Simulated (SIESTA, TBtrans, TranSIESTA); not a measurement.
# Transport through Sb chain with two Si atoms in line (relaxed at zero bias, lead layers held), part 2 of 4

Aim: how much does the transmission of Sb chain with two Si atoms in line (relaxed at zero bias, lead layers held) hang on the level of theory, and what does each level cost? The current runs along the third cell vector; the first and last atoms are layers of the leads.

SIESTA 5.4.2, TranSIESTA 5.4.2 and TBtrans 5.4.2; PBE, numerical atomic orbitals (DZP), PseudoDojo norm-conserving files converted to PSML; other levels are named step by step (the session's first sound run).

So far. Step 2 (Relaxing the channel): The path lists 3 of the run's 4 geometries; the energy of the last one is missing from the table. From the first geometry to the last the energy changes by -0.143 eV. Step 3 (One principal layer of the lead): SIESTA lists orbital radii in bohr. The longest on the lead's atoms, 6.82 bohr, is 3.61 Å, so two such orbitals overlap up to 7.21 Å; the nearest atoms of layers two apart are 11.00 Å apart.

**4. The junction at zero bias, case PBE, DZP**

This step: PBE, numerical atomic orbitals (DZP), PseudoDojo norm-conserving files converted to PSML; open system by non-equilibrium Green functions (TranSIESTA 5.4.2).

System of this step: Sb chain with two Si atoms in line as built, then relaxed. The cell holds 12 atoms: 10 Sb and 2 Si. Its edges and angles: a = 9.000 Å, b = 9.000 Å, c = 31.873 Å, α = 90.0°, β = 90.0°, γ = 90.0°. Regions: left electrode layer, 3 atoms (3 Sb); scattering region, 6 atoms (4 Sb and 2 Si); right electrode layer, 3 atoms (3 Sb). Vacuum lies along a and b. The structure's axis is c.

Now the junction itself. A periodic cycle gives a start, then the density is found from Green functions with open boundaries, summed on a complex contour that starts below the deepest valence shell.

DEV.fdf

```
SystemLabel DEV
NumberOfAtoms 12
NumberOfSpecies 2
%block ChemicalSpeciesLabel
  1 51 Sb
  2 14 Si
%endblock ChemicalSpeciesLabel
LatticeConstant 1.0 Ang
%block LatticeVectors
  9.000000 0.000000 0.000000
  0.000000 9.000000 0.000000
  0.000000 0.000000 31.873000
%endblock LatticeVectors
AtomicCoordinatesFormat Ang
%block AtomicCoordinatesAndAtomicSpecies
  4.500000 4.500000 1.375000 1
  4.500000 4.500000 4.125000 1
  4.500000 4.500000 6.875000 1
  4.500000 4.500000 9.509235 1
  4.500000 4.500000 12.447885 1
  4.500000 4.500000 14.819259 2
  4.500000 4.500000 17.053743 2
  4.500000 4.500000 19.425117 1
  4.500000 4.500000 22.363766 1
  4.500000 4.500000 24.998000 1
  4.500000 4.500000 27.748000 1
  4.500000 4.500000 30.498000 1
%endblock AtomicCoordinatesAndAtomicSpecies
XC.Functional GGA
XC.Authors PBE
PAO.BasisSize DZP
PAO.EnergyShift 0.01 Ry
PAO.SplitNorm 0.15
Mesh.Cutoff 250 Ry
ElectronicTemperature 300 K
Spin non-polarized
MaxSCFIterations 200
SCF.MustConverge true
SCF.DM.Tolerance 0.002
SCF.H.Tolerance 0.03 eV
TS.SCF.DM.Tolerance 0.0001
TS.SCF.H.Tolerance 2.205e-04 Ry
SCF.Mixer.Method Pulay
SCF.Mixer.Weight 0.1
SCF.Mixer.History 10
WriteMullikenPop 1
%block kgrid.MonkhorstPack
  1 0 0 0.0
  0 1 0 0.0
  0 0 5 0.0
%endblock kgrid.MonkhorstPack
%block TS.Elecs
  Left
  Right
%endblock TS.Elecs
%block TS.Elec.Left
  HS ELEC.TSHS
  DM-init bulk
  chemical-potential Left
  semi-inf-direction -A3
  electrode-position 1
  bulk true
  Eta 0.0001 eV
  Out-of-core true
  tbt.Out-of-core false
%endblock TS.Elec.Left
%block TS.Elec.Right
  HS ELEC.TSHS
  DM-init bulk
  chemical-potential Right
  semi-inf-direction +A3
  electrode-position end -1
  bulk true
  Eta 0.0001 eV
  Out-of-core true
  tbt.Out-of-core false
%endblock TS.Elec.Right
%block TS.ChemPots
  Left
  Right
%endblock TS.ChemPots
%block TS.ChemPot.Left
  mu V/2
  contour.eq
    begin
      C-Left
      T-Left
    end
%endblock TS.ChemPot.Left
%block TS.Contour.C-Left
  part circle
  from -50.0 eV + V/2 to -10 kT + V/2
  points 25
  method g-legendre
%endblock TS.Contour.C-Left
%block TS.Contour.T-Left
  part tail
  from prev to inf
  points 10
  method g-fermi
%endblock TS.Contour.T-Left
%block TS.ChemPot.Right
  mu -V/2
  contour.eq
    begin
      C-Right
      T-Right
    end
%endblock TS.ChemPot.Right
%block TS.Contour.C-Right
  part circle
  from -50.0 eV - V/2 to -10 kT - V/2
  points 25
  method g-legendre
%endblock TS.Contour.C-Right
%block TS.Contour.T-Right
  part tail
  from prev to inf
  points 10
  method g-fermi
%endblock TS.Contour.T-Right
TS.Elecs.Neglect.Principal true
TS.Contours.Eq.Pole 2.5 eV
%block TS.Contours.nEq
  neq
%endblock TS.Contours.nEq
%block TS.Contour.nEq.neq
  part line
  from -|V|/2 - 5 kT to |V|/2 + 5 kT
  delta 0.02 eV
  method mid-rule
%endblock TS.Contour.nEq.neq
SaveElectrostaticPotential true
DM.UseSaveDM true
SolutionMethod transiesta
TS.Voltage 0 eV
TS.SCF.dQ.Converge false
TS.Contours.nEq.Eta 0.005 eV
```

On the command line:

```console
> OMP_NUM_THREADS=1 mpirun -n 2 siesta DEV.fdf > dzp.scf0.out
```

Output:

```text
[set-up: chosen lines alone; mixer, timer, moment and ruler lines and repeats of a warning are left out throughout]
                           *  WELCOME TO SIESTA  *
reinit: Reading from file DEV.fdf
reinit: System Label: DEV
Semicore shell(s) with 10 electrons included in the valence for Sb
# WARNING: This information might be incomplete!
siesta: System type = chain
initatomlists: Number of atoms, orbitals, and projectors:     12   206   216
redata: Spin configuration                          = none
redata: Mesh Cutoff                                 =   250.0000 Ry
redata: Max. number of SCF Iter                     =      200
Total number of electrons:   158.000000
siesta: k-grid: Number of k-points = 3
ts: Voltage                                         =    0.0000 Volts
ts: Electronic temperature                          =  300.000000 K
ts: Solution method                                 =    BTD
ts:           >> Electrodes <<
ts: >> Left
ts:   Semi-infinite direction for electrode         = negative wrt. E3
ts:   Chemical shift                                =    0.000000 eV
ts:   Electronic temperature                        =  300.000000 K
ts:   Bulk H, S in electrode region                 =    T
ts: >> Right
ts:   Semi-infinite direction for electrode         = positive wrt. E3
ts:   Chemical shift                                =    0.000000 eV
ts:   Electronic temperature                        =  300.000000 K
ts:   Bulk H, S in electrode region                 =    T
ts:            >> Residual contour <<
ts:    Number of poles                              =   16
ts:          >> Equilibrium contour <<
 Left principal cell is perfect!
 Right principal cell is perfect!
Attempting to read DM, EDM from TSDE file... Failed...
Attempting to read DM from file... Failed...
transiesta: Initialization run using siesta
InitMesh: MESH = 90 x 90 x 320 = 2592000
InitMesh: Mesh cutoff (required, used) =   250.000   276.377 Ry
[...]
iscf     Eharris(eV)        E_KS(eV)     FreeEng(eV)     dDmax    Ef(eV) dHmax(eV)
   scf:    1   -24945.141028   -24944.352328   -24944.382580  0.911302 -3.818839 11.927699
   scf:    2   -24929.024369   -24944.838749   -24944.872400  0.153058 -3.607328 13.591341
   scf:    3   -24950.893660   -24949.505347   -24949.537592  0.079826 -3.818206  4.259960
   scf:    4   -24949.905931   -24949.721527   -24949.752547  0.033148 -3.940708  3.027877
   scf:    5   -24950.172695   -24949.984714   -24950.014536  0.083481 -4.316422  0.636217
   scf:    6   -24950.003877   -24949.999806   -24950.029495  0.016976 -4.383133  0.126929
   scf:    7   -24950.000917   -24950.000760   -24950.030488  0.002913 -4.372943  0.095964
   scf:    8   -24950.000419   -24950.001008   -24950.030814  0.001576 -4.373117  0.082025
   scf:    9   -24950.000187   -24950.001145   -24950.030992  0.002635 -4.351039  0.044817
   scf:   10   -24950.001252   -24950.001203   -24950.031044  0.000185 -4.349670  0.036148
   scf:   11   -24950.001639   -24950.001454   -24950.031273  0.000524 -4.349704  0.021397
SCF Convergence by DM+H criterion
max |DM_out - DM_in|         :     0.0005236757
max |H_out - H_in|      (eV) :     0.0213966851
SCF cycle converged after 11 iterations
[...]
*  WELCOME TO TRANSIESTA  *
[...]
transiesta: Initializing bulk DM in electrodes.
[...]
transiesta: Charge distribution, target =    158.00000
Total charge                  [Q]  :    158.22698
Device                        [D]  :     66.80265
Left                          [E1] :    43.99620
Left                 / device [C1] :     1.21407
Right                         [E2] :    43.99620
Right                / device [C2] :     1.21406
Other                         [O]  :      1.00380
Excess charge                [dQ]  :  2.26981E-01
ts-q:         D        E1        C1        E2        C2         dQ
ts-q:    67.329    43.996     1.266    43.996     1.266  0.857E+00
[...]
iscf     Eharris(eV)        E_KS(eV)     FreeEng(eV)     dDmax    Ef(eV) dHmax(eV)
ts-scf:    1   -30482.985210   -30477.919339   -30477.919339  0.352701 -4.349704  3.872525
ts-q:    66.502    43.996     1.165    43.996     1.165 -0.171E+00
ts-scf:    2   -30461.371582   -30470.622587   -30470.622587  0.251653 -4.349704  2.127416
ts-q:    67.032    43.996     1.171    43.996     1.172  0.371E+00
ts-scf:    3   -30475.781491   -30473.464832   -30473.464832  0.065259 -4.349704  1.121794
ts-q:    66.862    43.996     1.146    43.996     1.146  0.151E+00
ts-scf:    4   -30470.202604   -30471.846901   -30471.846901  0.036016 -4.349704  0.357428
ts-q:    66.863    43.996     1.122    43.996     1.122  0.102E+00
ts-scf:    5   -30470.200071   -30471.027046   -30471.027046  0.031555 -4.349704  0.125912
ts-q:    66.868    43.996     1.120    43.996     1.120  0.105E+00
ts-scf:    6   -30470.995209   -30471.011753   -30471.011753  0.004245 -4.349704  0.065999
ts-q:    66.866    43.996     1.119    43.996     1.119  0.996E-01
ts-scf:    7   -30470.905679   -30470.958678   -30470.958678  0.002043 -4.349704  0.029536
ts-q:    66.836    43.996     1.103    43.996     1.103  0.382E-01
ts-scf:    8   -30469.616989   -30470.291136   -30470.291136  0.018735 -4.349704  0.273008
ts-q:    66.851    43.996     1.110    43.996     1.110  0.666E-01
ts-scf:    9   -30470.881087   -30470.586901   -30470.586901  0.007996 -4.349704  0.136881
ts-q:    66.867    43.996     1.117    43.996     1.117  0.969E-01
ts-scf:   10   -30471.216734   -30470.903055   -30470.903055  0.008959 -4.349704  0.017390
ts-q:    66.866    43.996     1.117    43.996     1.117  0.958E-01
ts-scf:   11   -30470.880806   -30470.891914   -30470.891914  0.000273 -4.349704  0.011958
ts-q:    66.865    43.996     1.116    43.996     1.116  0.928E-01
ts-scf:   12   -30470.835850   -30470.863846   -30470.863846  0.000706 -4.349704  0.001733
ts-q:    66.865    43.996     1.116    43.996     1.116  0.933E-01
ts-scf:   13   -30470.874628   -30470.869245   -30470.869245  0.000147 -4.349704  0.000848
ts-q:    66.865    43.996     1.116    43.996     1.116  0.932E-01
ts-scf:   14   -30470.866802   -30470.868022   -30470.868022  0.000040 -4.349704  0.000221
SCF Convergence by DM+H criterion
max |DM_out - DM_in|         :     0.0000400174
max |H_out - H_in|      (eV) :     0.0002206027
     Q(TS) - Q(dev)          :     0.0931841693
SCF cycle converged after 14 iterations
[...]
siesta: E_KS(eV) =           -24951.4947
[...]
Max    0.696313    constrained
[...]
Max    0.571389    constrained
[...]
transiesta: Charge distribution, target =    158.00000
Total charge                  [Q]  :    158.09318
Device                        [D]  :     66.86486
Left                          [E1] :    43.99620
Left                 / device [C1] :     1.11606
Right                         [E2] :    43.99620
Right                / device [C2] :     1.11606
Other                         [O]  :      1.00380
Excess charge                [dQ]  :  9.31842E-02
[...]
siesta: Final energy (eV):
siesta:  Band Struct. =   -3770.937112
siesta:       Kinetic =   14564.129406
siesta:       Hartree =   16649.533672
siesta:         Edftu =       0.000000
siesta:       Eso     =       0.000000
siesta:    Ext. field =       0.000000
siesta:         Exch. =   -5901.270869
siesta:         Corr. =    -356.935234
siesta:     Bulk bias =       0.000000
siesta:   Exch.-corr. =   -6258.206103
siesta:  Ion-electron =  -47789.642911
siesta:       Ion-ion =   -2117.308777
siesta:       Ekinion =       0.000000
siesta: D3 dispersion =       0.000000
siesta:         Total =  -24951.494713
ts:         E-dN  =       0.000000
ts:     Band Stru =   -1561.703594
ts:       Kinetic =    5877.641148
ts:      Ion-elec =  -44622.527962
ts:         Total =  -30470.868022
siesta:         Fermi =      -4.349704
siesta: Atomic forces (eV/Ang):
siesta:      1    0.000000    0.000000   -0.035158
siesta:      2   -0.000000   -0.000000   -0.278682
siesta:      3   -0.000000   -0.000000    0.696313
siesta:      4   -0.000000    0.000000   -0.571385
siesta:      5    0.000000    0.000000   -0.068264
siesta:      6    0.000000    0.000000   -0.140190
siesta:      7   -0.000000    0.000000    0.140183
siesta:      8   -0.000000   -0.000000    0.068262
siesta:      9   -0.000000    0.000000    0.571389
siesta:     10    0.000000   -0.000000   -0.696303
siesta:     11    0.000000   -0.000000    0.278678
siesta:     12   -0.000000    0.000000    0.035155
siesta: ----------------------------------------
siesta:    Tot    0.000000   -0.000000   -0.000002
[...]
WARNING: BASIS_ENTHALPY and BASIS_HARRIS_ENTHALPY files are deprecated. They will be removed in future releases.
[...]
Mulliken Atomic Populations:
Atom #   charge [q] valence [e]  Species
     1     0.000032   14.999968  Sb
     2     0.001762   14.998238  Sb
     3    -0.057925   15.057925  Sb
     4     0.018840   14.981160  Sb
     5     0.144577   14.855423  Sb
     6    -0.153878    4.153878  Si
     7    -0.153878    4.153878  Si
     8     0.144576   14.855424  Sb
     9     0.018840   14.981160  Sb
    10    -0.057924   15.057924  Sb
    11     0.001762   14.998238  Sb
    12     0.000032   14.999968  Sb
--------------------
 Total    -0.093184
[...]
dhscf: Vacuum level (max, mean) =    0.146053    0.077874 eV
[...]
Job completed
Job completed
```

The job ended after 31 s (2 MPI ranks of Arm Neoverse V2, shared host; peak memory 0.72 GiB).

Numbers from this step:

```yaml
orbitals: 206
excess_charge_of_the_open_region: 0.0932 e
```

The open region is not held to a fixed charge; it ends 0.093 electron over neutrality, which can shift levels.

**5. T(E) at 0 V, case PBE, DZP**

This step: PBE, numerical atomic orbitals (DZP), PseudoDojo norm-conserving files converted to PSML; open system by non-equilibrium Green functions (TBtrans 5.4.2).

With the Hamiltonian fixed, the transmission follows on an energy grid along the real axis; no further self-consistency is needed.

TBT.fdf

```
TS.Voltage 0 eV
%block TBT.k
  1 0 0 0.0
  0 1 0 0.0
  0 0 1 0.0
%endblock TBT.k
%block TBT.Contour.line
  from -2.0125 eV to 2.0125 eV
  delta 0.025 eV
  method mid-rule
%endblock TBT.Contour.line
TBT.T.Bulk true
TBT.DOS.Gf true
TBT.T.Eig 3
TBT.Elecs.Eta 0.0001 eV
TBT.DOS.A true
TBT.Current.Orb true
%include DEV.fdf
```

On the command line:

```console
> OMP_NUM_THREADS=1 mpirun -n 2 tbtrans TBT.fdf > dzp.tbt0.out
```

Output:

```text
[set-up: chosen lines alone; mixer, timer, moment and ruler lines and repeats of a warning are left out throughout]
                           *  WELCOME TO TBtrans  *
reinit: Reading from file TBT.fdf
reinit: System Label: DEV
tbt: Number of transport k-points = 1
tbt: Electronic temperature (reference)             =  300.0000 K
tbt: No applied bias
tbt:           >> Electrodes <<
tbt: >> Left
tbt:   Chemical shift                               =    0.000000 eV
tbt:   Electronic temperature                       =  300.000000 K
tbt:   Electrode self-energy imaginary Eta          =  0.1000E-03 eV
tbt: >> Right
tbt:   Chemical shift                               =    0.000000 eV
tbt:   Electronic temperature                       =  300.000000 K
tbt:   Electrode self-energy imaginary Eta          =  0.1000E-03 eV
ts:              >> TBtrans contour <<
 Left principal cell is perfect!
 Right principal cell is perfect!
Region (6): [A]-device
  [ 4 -- 9 ]
  [ 1 -- 3 ]
  [ 4 -- 5 ]
  [ 10 -- 12 ]
  [ 8 -- 9 ]
Region (3): [TRI] device region
tbt: [memory] sum of electrode and sparse: 833.938 kB
tbt: Estimated file size of DEV.TBT.nc: 4.323 MB
[...]
Currents (ensure entire Fermi function window):
Left -> Right, V [V] / I [A]:  0.00000     V /  0.00000     A
Left -> Right, V [V] / P [W]:  0.00000     V /  0.00000     W
```

The job ended after 2.3 s (2 MPI ranks; peak memory 0.18 GiB).

This step gave:

```
transmission at the Fermi level : 1.450
open channels of the lead       : 2.999
conductance                     : 1.456 G₀
thermopower                     : -2.518 μV/K
```

One spin. Transmission against energy, zero at the Fermi level:

```csv
energy (eV),transmission
-2.000,0.712
-1.900,0.703
-1.800,0.694
-1.700,0.685
-1.600,0.702
-1.500,1.23
-1.400,2.37
-1.350,2.64
-1.300,2.58
-1.200,2.29
-1.100,2.20
-1.000,2.30
-0.900,2.49
-0.800,2.60
-0.700,2.47
-0.600,2.18
-0.500,1.89
-0.400,1.66
-0.300,1.52
-0.200,1.45
-0.100,1.42
0.000,1.45
0.100,1.52
0.200,1.65
0.300,1.83
0.400,2.07
0.500,2.32
0.600,2.53
0.700,2.61
0.800,2.53
0.900,2.36
1.000,2.17
1.100,2.01
1.200,1.88
1.300,1.80
1.400,1.75
1.500,1.72
1.600,1.70
1.700,1.67
1.800,1.62
1.900,1.45
2.000,0.976
```

Mulliken DOS an atom, one spin over height of the atomic layer and energy from the Fermi level.

Ten even steps from '0' (0.06 states/eV) to '9' (1.59 states/eV), each cell a mean:
```
200002
410014
311113
311113
311113
221122
232232
232232
222222
311113
311113
311113
311113
221122
242242
252252
342243
344443
599995
643346
000000
000000
```
Columns: height of the atomic layer (Å) from 9.51 to 22.4 (not evenly spaced); rows upwards: energy from the Fermi level (eV) from -2 to 2.

One spin. Table of open channels of the lead by energy, zero at the Fermi level:

```csv
energy (eV),open channels of the lead
-2.000,1.000
-1.900,1.000
-1.800,1.000
-1.700,1.000
-1.600,2.99
-1.500,3.00
-1.400,3.00
-1.300,3.00
-1.200,3.00
-1.100,3.00
-1.000,3.00
-0.900,3.00
-0.800,3.00
-0.700,3.00
-0.600,3.00
-0.500,3.00
-0.400,3.00
-0.300,3.00
-0.200,3.00
-0.100,3.00
0.000,3.00
0.100,3.00
0.200,3.00
0.300,3.00
0.400,3.00
0.500,3.00
0.600,3.00
0.700,3.00
0.800,3.00
0.900,3.00
1.000,3.00
1.100,3.00
1.200,3.00
1.300,3.00
1.400,3.00
1.500,3.00
1.600,3.00
1.700,3.00
1.800,3.00
1.900,3.00
2.000,1.000
```

One spin; device region. Density of states, device against energy, zero at the Fermi level; read off at these points:

```
energy (eV)  density of states, device (states/eV)
      -2.00                                  0.408
      -1.90                                  0.405
      -1.80                                  0.402
      -1.70                                  0.400
      -1.60                                   2.66
      -1.50                                   7.67
      -1.42                                   9.26
      -1.40                                   9.13
      -1.30                                   6.17
      -1.20                                   4.42
      -1.10                                   3.93
      -1.00                                   3.88
      -0.90                                   3.94
      -0.80                                   3.87
      -0.70                                   3.55
      -0.60                                   3.13
      -0.50                                   2.78
      -0.40                                   2.53
      -0.30                                   2.38
      -0.20                                   2.29
      -0.10                                   2.24
       0.00                                   2.24
       0.10                                   2.26
       0.20                                   2.31
       0.30                                   2.40
       0.40                                   2.52
       0.50                                   2.65
       0.60                                   2.77
       0.70                                   2.81
       0.80                                   2.78
       0.90                                   2.69
       1.00                                   2.59
       1.10                                   2.50
       1.20                                   2.43
       1.30                                   2.38
       1.40                                   2.34
       1.50                                   2.32
       1.60                                   2.30
       1.70                                   2.28
       1.80                                   2.22
       1.90                                   2.05
       2.00                                  0.457
```

Eigenchannel transmission against energy, zero at the Fermi level:

```
energy (eV)  channel 1  channel 2  channel 3
     -2.000      0.712    2.1e-13    2.1e-13
     -1.800      0.694    1.0e-11    1.0e-11
     -1.600      0.675     0.0134     0.0134
     -1.400      0.855      0.855      0.656
     -1.200      0.826      0.826      0.635
     -1.000      0.841      0.841      0.615
     -0.800      1.000      1.000      0.596
     -0.600      0.801      0.801      0.579
     -0.400      0.567      0.548      0.548
     -0.200      0.558      0.444      0.444
      0.000      0.555      0.447      0.447
      0.200      0.559      0.546      0.546
      0.400      0.748      0.748      0.572
      0.600      0.968      0.968      0.593
      0.800      0.954      0.954      0.625
      1.000      0.752      0.752      0.668
      1.200      0.722      0.580      0.580
      1.400      0.787      0.479      0.479
      1.600      0.857      0.420      0.420
      1.800      0.924      0.346      0.346
      2.000      0.976     6.1e-7     6.1e-7
```

The conductance is 1.46 G0. The largest eigenchannels at the Fermi level pass 0.56, 0.45 and 0.45. By hand: With G0 = 2e²/h = 77.48 µS, G = 1.46 × 77.48 µS = 113 µS, a resistance of 8.87 kΩ. Mott's formula S = −(π²k²T/3e) d ln T/dE has the factor 7.33 µV/K × eV at 300 K; T(−0.05 eV) = 1.431 and T(+0.05 eV) = 1.481 give a slope of 0.342 per eV and S ≈ -2.50 µV/K, against -2.52 from the full integral. The shot noise follows from the channels: F = ΣT(1 − T)/ΣT = 0.741 / 1.45 = 0.51.

(Continued in part 3 of 4.)

[Logs are printed without paths, hosts, clocks, repeated set-up lines and the standing remarks that a program may print on its own settings, such as how far it seeks lower states.]

[Hosts, paths, dates, database ids (printed as entryN), source tags and the programs' standing remarks are cut or masked in the printed files.]

[The hand estimate by Mott's formula is printed only where it lies within 25 % of the full integral.]
